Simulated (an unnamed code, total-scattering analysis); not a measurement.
**BeF2: Be–Be against density**

Simulated by ab initio molecular dynamics with the unnamed code (PBE, plane waves, PAW set soft_1, Langevin thermostat, no spin, fixed volume); about 72 atoms, sampled at 1100 K, each a melt by its history, in a run too short to show flow, averaged over 0.9 ps or more.  Members at 1.95 (density (g/cm^3)) were run and are left out, since they froze, drifted, missed their temperature, failed SCF, were too short or used other data files.

| density (g/cm^3) | Be–Be (Å) |
| --- | --- |
| 1.794 | 3.03 |
| 1.872 | 3.00 |
| 2.047 | ? |
| 2.145 | 2.89 |

**Task.** Fit a straight line to the known rows, say what its slope means, and predict the withheld row.

The means are x̄ = 1.937 and ȳ = 2.973. Σ(x − x̄)(y − ȳ) = -0.02717 and Σ(x − x̄)² = 0.067938, so the slope is -0.3999 and the intercept 3.748. The residuals are -0.00, +0.00, -0.00.

The fitted line falls by 0.14 Å over the range; the table's ends differ by 0.14.

At 2.047 g/cm^3 the line gives 2.93; the run gave 2.93, a miss of +0.00, 0 % of the range covered. With all rows in view, the slope between neighbours runs -0.385, -0.4, -0.408: steady within a tenth, so a line serves.

Measured cost of this study's runs, whether or not they are used above (unnamed code, PBE, BeF2, 72 atoms, k-mesh 1×1×1), on shared hosts:

| run | cutoff | hardware | wall time |
| --- | --- | --- | --- |
| dynamics of 313 steps | 320 eV | 4 threads of Arm Neoverse V2 | 16 min |
| dynamics of 818 steps | 420 eV | 4 threads of Arm Neoverse V2 | 62 min |
| dynamics stopped short of 377 steps | 320 eV | 4 threads of Arm Neoverse V2 | 16 min |
| dynamics of 1035 steps | 420 eV | 4 threads of Arm Neoverse V2 | 66 min |
| dynamics stopped short of 337 steps | 320 eV | 4 threads of Arm Neoverse V2 | 16 min |
| dynamics stopped short of 897 steps | 420 eV | 4 threads of Arm Neoverse V2 | 68 min |
| dynamics stopped short of 331 steps | 320 eV | 4 threads of Arm Neoverse V1 | 16 min |
| dynamics of 1318 steps | 420 eV | 4 threads of Arm Neoverse V1 | 86 min |
